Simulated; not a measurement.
# Thickness series of a TiB2/Be2C/TiB2 junction, part 2 of 6

Wanted: T(E), the conductance and its decay constant for TiB2/Be2C/TiB2. Both electrodes are TiB2 AlB2(0001); the barrier is Be2C fluorite(111) (whole trilayers). In the first transport cell, after relaxation, the nearest pair of electrode and barrier is B–C at 1.99 Å, along the normal, at the lower face and B–C at 1.99 Å, along the normal, at the upper one. All share a net of side 3.03 Å, which strains the lower electrode by +0.0 % and the barrier by -1.0 %, against typed lattice constants near PBE's. The first steps treat the bulk electrodes alone.

PBE DFT, plane waves, PAW files (the session's first sound run).

So far: The structure; The strained electrode.

### Step 3. Relaxation

System of this step: TiB2/Be2C/TiB2. The cell holds 21 atoms: 4 Ti, 8 B, 6 Be and 3 C. Cell: a = 3.030 Å, b = 3.030 Å, c = 34.185 Å, α = 90.0°, β = 90.0°, γ = 120.0°. Vacuum lies along c.

The starting distances are typed guesses, too rough for a quantity that is exponential in distance. A short slab in vacuum serves: only the barrier and the layers next to it are taken over, and later cells can add or drop layers in the barrier's middle. The dipole correction removes the field that unlike faces would set up across the vacuum.

Input file input.yaml:

```yaml
crystal:
  lattice:
    - [3.03, 0.0, 0.0]
    - [-1.515, 2.6240569735, 0.0]
    - [0.0, 0.0, 34.1852152084]
  atoms:
    - { symbol: Ti, position: [0.0, 0.0, 0.2340192961] }
    - { symbol: B, position: [0.33333333, 0.66666667, 0.2812619415] }
    - { symbol: B, position: [0.66666667, 0.33333333, 0.2812619415] }
    - { symbol: Ti, position: [0.0, 0.0, 0.3285045869] }
    - { symbol: B, position: [0.33333333, 0.66666667, 0.3757472323] }
    - { symbol: B, position: [0.66666667, 0.33333333, 0.3757472323] }
    - { symbol: Be, position: [0.0, 0.0, 0.4079248855] }
    - { symbol: C, position: [0.33333333, 0.66666667, 0.4263399084] }
    - { symbol: Be, position: [0.66666667, 0.33333333, 0.4447549313] }
    - { symbol: Be, position: [0.33333333, 0.66666667, 0.4815849771] }
    - { symbol: C, position: [0.66666667, 0.33333333, 0.5] }
    - { symbol: Be, position: [0.0, 0.0, 0.5184150229] }
    - { symbol: Be, position: [0.66666667, 0.33333333, 0.5552450687] }
    - { symbol: C, position: [0.0, 0.0, 0.5736600916] }
    - { symbol: Be, position: [0.33333333, 0.66666667, 0.5920751145] }
    - { symbol: B, position: [0.66666667, 0.33333333, 0.6242527677] }
    - { symbol: B, position: [0.0, 0.0, 0.6242527677] }
    - { symbol: Ti, position: [0.33333333, 0.66666667, 0.6714954131] }
    - { symbol: B, position: [0.66666667, 0.33333333, 0.7187380585] }
    - { symbol: B, position: [0.0, 0.0, 0.7187380585] }
    - { symbol: Ti, position: [0.33333333, 0.66666667, 0.7659807039] }
kpoints:
  mp_grid: { grid: [8, 8, 1] }
scf:
  occupations: { method: fermi_dirac, width: 0.1 }
  max_iter: 150
hamiltonian:
  xc: pbe
efield:
  axis: 3
  dipole_correction: true
relax:
  f_tol: 0.04
  max_steps: 60
output:
  forces: true
```

Launch:

```sh
$ dft run input.yaml --threads 4 --pin off --max-ram 12288MiB --backend cpu --events-out ev --progress --plain --runs-dir out
```

Numbers of over 12 decimals in the logs are rounded to 6 here.

Output:

```text
[...]
Crystal: 21 atoms, lattice volume = 271.803 Å³
Basis set: ecut = 420 eV, 5251 PW (Γ), exchange–correlation on 48×48×480 points (8 copies of the dense FFT grid, shifted against one another)
Bands: 69, of which v1, the nominal top of the filled ones, is band 48 counted from 1 (47 counted from 0)
Symmetry: 6 space group operations
k-points: 10 of 64 (time reversal used)
[...]
SCF iter   1: F=—  HF=-12559.217540 eV  |F-HF|=—  |Δ(HF+E_count)|=         —  Δρ=1.37e-2  dr2=1.31e1  ethr=1.77e-3  p=0.000 e·Å  D=8.47e-14 V/Å  ΔV_dip=-0.00 eV  dr2_dipole=2.36e-8  V_vac-E_F(+/−)=4.75/4.75 eV  ⟨swp⟩=9.9  Hψ=4024  notcnv=0  defer=8
efield: sawtooth ramp at fractional position 0.9500 (placed from the atoms, in the widest stretch of the axis that holds none; the zero of the levels goes with the place), width 0.1000; the density the first Hamiltonian is built on has a dipole p = 0.000 e·Å; the dipole correction subtracts the counter field D = 8.47e-14 V/Å, which shifts the + side's vacuum level by -0.00 eV against the − side's; the planar-averaged density in the ramp window peaks in size at 4.1e-5 e/Å³
[...]
SCF iter   2: F=—  HF=-12558.761014 eV  |F-HF|=—  |Δ(HF+E_count)|=   4.57e-1  Δρ=5.29e-3  dr2=8.00e-1  ethr=1.77e-3  p=-0.000 e·Å  D=-1.01e-5 V/Å  ΔV_dip=0.00 eV  dr2_dipole=4.15e-7  V_vac-E_F(+/−)=4.65/4.65 eV  ⟨swp⟩=3.1  Hψ=1046  notcnv=0  defer=25
[...]
SCF iter   7: F=-12558.721770 eV  HF=-12558.721778 eV  |F-HF|=8.87e-6  |Δ(HF+E_count)|=   4.68e-5  Δρ=6.78e-5  dr2=1.42e-5  ethr=4.17e-8  p=-0.000 e·Å  D=-2.39e-7 V/Å  ΔV_dip=0.00 eV  dr2_dipole=9.29e-10  V_vac-E_F(+/−)=4.60/4.60 eV  ⟨swp⟩=3.6  Hψ=2997  notcnv=0
WARN: efield: at this solve's end the planar-averaged density reaches 1.35e-5 e/Å³ inside the ramp window [0.9207, 0.0793] (bound 1e-5 e/Å³), and -6.13e-6 e/Å³ on another of its planes; by the running means of the window's planes the mean density over a ramp is at most 1.23e-5 e/Å³, which is held to the bound (the quickstart, § The vacuum guard, A window that rings); the window's nearer edge stands 5.29 Å from this s [...]
SCF 1 converged in 7 iterations: F = -12558.721770 eV  dr2 = 1.42e-5
[...]
relax step   1: F+E_penalty+E_count = -12558.72176951 eV  Δ(F+E_penalty+E_count) = +0.000e0 eV  max|allowed force component| = 4.779e0 eV/Å  Δτ_max = 0.0000 Å  (7 SCF iters, dr2 threshold 4.00e-5 eV, accepted)
[...]
SCF iter   1: F=—  HF=-12560.690744 eV  |F-HF|=—  |Δ(HF+E_count)|=         —  Δρ=1.07e-2  dr2=7.94e-1  ethr=8.75e-4  p=-0.000 e·Å  D=-2.39e-7 V/Å  ΔV_dip=0.00 eV  dr2_dipole=2.34e-9  V_vac-E_F(+/−)=4.68/4.68 eV  ⟨swp⟩=1.8  Hψ=2744  notcnv=0  defer=30
efield: sawtooth ramp at fractional position 0.9500 (handed on by an earlier solve), width 0.1000; the density the first Hamiltonian is built on has a dipole p = -0.000 e·Å; the dipole correction subtracts the counter field D = -2.39e-7 V/Å, which shifts the + side's vacuum level by +0.00 eV against the − side's; the planar-averaged density in the ramp window peaks in size at 1.0e-5 e/Å³
[...]
SCF iter   2: F=—  HF=-12560.593234 eV  |F-HF|=—  |Δ(HF+E_count)|=   9.75e-2  Δρ=7.39e-3  dr2=3.46e-1  ethr=8.27e-4  p=-0.000 e·Å  D=-2.86e-6 V/Å  ΔV_dip=0.00 eV  dr2_dipole=8.66e-11  V_vac-E_F(+/−)=4.56/4.56 eV  ⟨swp⟩=3.3  Hψ=1430  notcnv=0  defer=30
[...]
SCF iter   6: F=-12560.510717 eV  HF=-12560.510727 eV  |F-HF|=9.13e-6  |Δ(HF+E_count)|=   1.76e-5  Δρ=7.41e-5  dr2=1.72e-5  ethr=1.04e-7  p=-0.000 e·Å  D=-7.10e-8 V/Å  ΔV_dip=0.00 eV  dr2_dipole=1.11e-10  V_vac-E_F(+/−)=4.61/4.61 eV  ⟨swp⟩=3.4  Hψ=2656  notcnv=0
[...]
SCF 2 converged in 6 iterations: F = -12560.510717 eV  dr2 = 1.72e-5
[...]
relax step   2: F+E_penalty+E_count = -12560.51071744 eV  Δ(F+E_penalty+E_count) = -1.789e0 eV  max|allowed force component| = 2.542e0 eV/Å  Δτ_max = 0.1962 Å  (6 SCF iters, dr2 threshold 1.00e-4 eV, accepted)
SCF iter   1: F=—  HF=-12561.422105 eV  |F-HF|=—  |Δ(HF+E_count)|=         —  Δρ=1.48e-2  dr2=8.31e0  ethr=3.10e-3  p=-0.000 e·Å  D=-7.10e-8 V/Å  ΔV_dip=0.00 eV  dr2_dipole=2.75e-7  V_vac-E_F(+/−)=4.67/4.67 eV  ⟨swp⟩=4.9  Hψ=2000  notcnv=0  defer=33
[...]
SCF iter   7: F=-12561.144420 eV  HF=-12561.144420 eV  |F-HF|=7.01e-8  |Δ(HF+E_count)|=   2.99e-6  Δρ=1.74e-5  dr2=1.39e-6  ethr=6.32e-8  p=0.000 e·Å  D=4.75e-9 V/Å  ΔV_dip=-0.00 eV  dr2_dipole=1.74e-11  V_vac-E_F(+/−)=4.60/4.60 eV  ⟨swp⟩=4.7  Hψ=2250  notcnv=0
[...]
SCF 3 converged in 7 iterations: F = -12561.144420 eV  dr2 = 1.39e-6
relax step   3: F+E_penalty+E_count = -12561.14442010 eV  Δ(F+E_penalty+E_count) = -6.337e-1 eV  max|allowed force component| = 3.008e-1 eV/Å  Δτ_max = 0.1944 Å  (7 SCF iters, dr2 threshold 1.00e-4 eV, accepted)
[...]
relax step   4: F+E_penalty+E_count = -12561.33008597 eV  Δ(F+E_penalty+E_count) = -1.857e-1 eV  max|allowed force component| = 3.030e-1 eV/Å  Δτ_max = 0.2000 Å  (7 SCF iters, dr2 threshold 5.66e-6 eV, accepted)
[...]
relax step   5: F+E_penalty+E_count = -12561.36227618 eV  Δ(F+E_penalty+E_count) = -3.219e-2 eV  max|allowed force component| = 1.452e-1 eV/Å  Δτ_max = 0.0948 Å  (7 SCF iters, dr2 threshold 5.74e-6 eV, accepted)
[...]
relax step   6: F+E_penalty+E_count = -12561.36623878 eV  Δ(F+E_penalty+E_count) = -3.963e-3 eV  max|allowed force component| = 4.805e-2 eV/Å  Δτ_max = 0.0363 Å  (6 SCF iters, dr2 threshold 4.85e-6 eV, accepted)
SCF iter   1: F=—  HF=-12561.366914 eV  |F-HF|=—  |Δ(HF+E_count)|=         —  Δρ=4.81e-4  dr2=1.12e-2  ethr=4.71e-5  p=0.000 e·Å  D=2.12e-8 V/Å  ΔV_dip=-0.00 eV  dr2_dipole=1.32e-11  V_vac-E_F(+/−)=4.59/4.59 eV  ⟨swp⟩=2.6  Hψ=1250  notcnv=0  defer=38
[...]
SCF iter   6: F=-12561.366735 eV  HF=-12561.366735 eV  |F-HF|=3.98e-9  |Δ(HF+E_count)|=   3.69e-8  Δρ=1.83e-6  dr2=1.48e-8  ethr=1.04e-10  p=-0.000 e·Å  D=-5.02e-9 V/Å  ΔV_dip=0.00 eV  dr2_dipole=7.27e-12  V_vac-E_F(+/−)=4.59/4.59 eV  ⟨swp⟩=5.0  Hψ=2366  notcnv=0
[...]
SCF 7 converged in 6 iterations: F = -12561.366735 eV  dr2 = 1.48e-8
relax step   7: F+E_penalty+E_count = -12561.36673454 eV  Δ(F+E_penalty+E_count) = -4.958e-4 eV  max|allowed force component| = 1.253e-2 eV/Å  Δτ_max = 0.0040 Å  (6 SCF iters, accepted)
SCF converged after 6 iterations
Free energy (F): -12561.366735 eV
[...]
Internal energy: -12561.075426 eV  (E = F + TS)
E sigma→0 (E₀):  -12561.221080 eV
Entropy (-TS):   -0.291309 eV (-13.872 meV/atom)
Fermi energy:    6.300872 eV
Dipole field:    D = -0.000003 V/Å  (p = -0.000005 e·Å, saw-weighted, corrected)
Work function:   Φ+ = 4.5884 eV   Φ− = 4.5883 eV
Levels:          The Fermi level and band energies are counted from a zero that moves with the ramp; work functions are not
Vacuum region:   at the solve's end the planar-averaged density reaches 2.72e-5 e/Å³ inside the ramp window [0.9207, 0.0793] (bound 1e-5 e/Å³)
[...]
--- Forces (eV/Å), atoms counted from 1 ---
  atom   1  Ti     0.00000000     0.00000000     0.00188881
  atom   2  B      0.00000000     0.00000000    -0.00646867
  atom   3  B      0.00000000     0.00000000     0.00124929
  atom   4  Ti     0.00000000     0.00000000     0.00077042
  atom   5  B      0.00000000    -0.00000000    -0.00914614
  atom   6  B      0.00000000     0.00000000     0.00571081
  atom   7  Be    -0.00000000     0.00000000    -0.01253269
  atom   8  C     -0.00000000     0.00000000     0.00982742
  atom   9  Be     0.00000000     0.00000000     0.00997055
  atom  10  Be     0.00000000     0.00000000     0.00152008
  atom  11  C     -0.00000000     0.00000000     0.00000035
  atom  12  Be     0.00000000     0.00000000    -0.00151955
  atom  13  Be     0.00000000     0.00000000    -0.00996974
  atom  14  C     -0.00000000     0.00000000    -0.00982827
  atom  15  Be    -0.00000000     0.00000000     0.01253180
  atom  16  B      0.00000000     0.00000000    -0.00571134
  atom  17  B      0.00000000    -0.00000000     0.00914583
  atom  18  Ti     0.00000000     0.00000000    -0.00076859
  atom  19  B      0.00000000     0.00000000    -0.00124900
  atom  20  B      0.00000000     0.00000000     0.00646839
  atom  21  Ti     0.00000000     0.00000000    -0.00188917
  max |Σ_I F_I| component: 5.90e-7 eV/Å
--- Relaxed structure (7 steps of the walk, 7 accepted, 0 SCFs on fresh bases) ---
  F+E_penalty+E_count = -12561.36673454 eV   max|allowed force component| = 1.253e-2 eV/Å
  atoms:
    - { symbol: Ti, position: [0, 0, 0.223804] }
    - { symbol: B, position: [0.333333, 0.666667, 0.269440] }
    - { symbol: B, position: [0.666667, 0.333333, 0.267971] }
    - { symbol: Ti, position: [0, 0, 0.317235] }
    - { symbol: B, position: [0.333333, 0.666667, 0.368443] }
    - { symbol: B, position: [0.666667, 0.333333, 0.358744] }
    - { symbol: Be, position: [0, 0, 0.405463] }
    - { symbol: C, position: [0.333333, 0.666667, 0.426738] }
    - { symbol: Be, position: [0.666667, 0.333333, 0.444357] }
    - { symbol: Be, position: [0.333333, 0.666667, 0.482122] }
    - { symbol: C, position: [0.666667, 0.333333, 0.500000] }
    - { symbol: Be, position: [0, 0, 0.517878] }
    - { symbol: Be, position: [0.666667, 0.333333, 0.555643] }
    - { symbol: C, position: [0, 0, 0.573262] }
    - { symbol: Be, position: [0.333333, 0.666667, 0.594537] }
    - { symbol: B, position: [0.666667, 0.333333, 0.641256] }
    - { symbol: B, position: [0, 0, 0.631557] }
    - { symbol: Ti, position: [0.333333, 0.666667, 0.682765] }
    - { symbol: B, position: [0.666667, 0.333333, 0.732029] }
    - { symbol: B, position: [0, 0, 0.730560] }
    - { symbol: Ti, position: [0.333333, 0.666667, 0.776196] }
```

It took 25 s on 4 threads of Arm Neoverse V2, shared host; peak memory 0.92 GiB; 96 s of CPU time.

The steps of the relaxation:

```
step  energy less that of the first step (eV)  largest force component (eV/Å)
   1                                   0.0000                          4.7785
   2                                  -1.7889                          2.5424
   3                                  -2.4227                          0.3008
   4                                  -2.6083                          0.3030
   5                                  -2.6405                          0.1452
   6                                  -2.6445                          0.0480
   7                                  -2.6450                          0.0125
```

Forces are held to the 6 operations that the run works with; a distortion that breaks them can't arise in this run.

The atoms that moved most (Å):

```csv
atom,dx,dy,dz,length
B16,0.000,0.000,0.581,0.581
B6,0.000,0.000,-0.581,0.581
B3,0.000,0.000,-0.454,0.454
B19,0.000,0.000,0.454,0.454
B2,0.000,0.000,-0.404,0.404
B20,0.000,0.000,0.404,0.404
Ti4,0.000,0.000,-0.385,0.385
Ti18,0.000,0.000,0.385,0.385
```

This step gave:

| Item | Value |
| --- | --- |
| free energy | -12561.3667 eV |
| Fermi energy | 6.301 eV |

The largest force component on a free atom ends at 0.013 eV/Å. At one or more of this run's solves the program warned of density in the dipole ramp over its bound, where dipole, forces and levels can be off.

(Part 2 of 6 ends here.)

[Logs are printed without paths, hosts, clocks, repeated set-up lines and the standing remarks that a program may print on its own settings, such as how far it seeks lower states.]

[Hosts, paths, dates, database ids (printed as entryN), source tags and the programs' standing remarks are cut or masked in the printed files.]
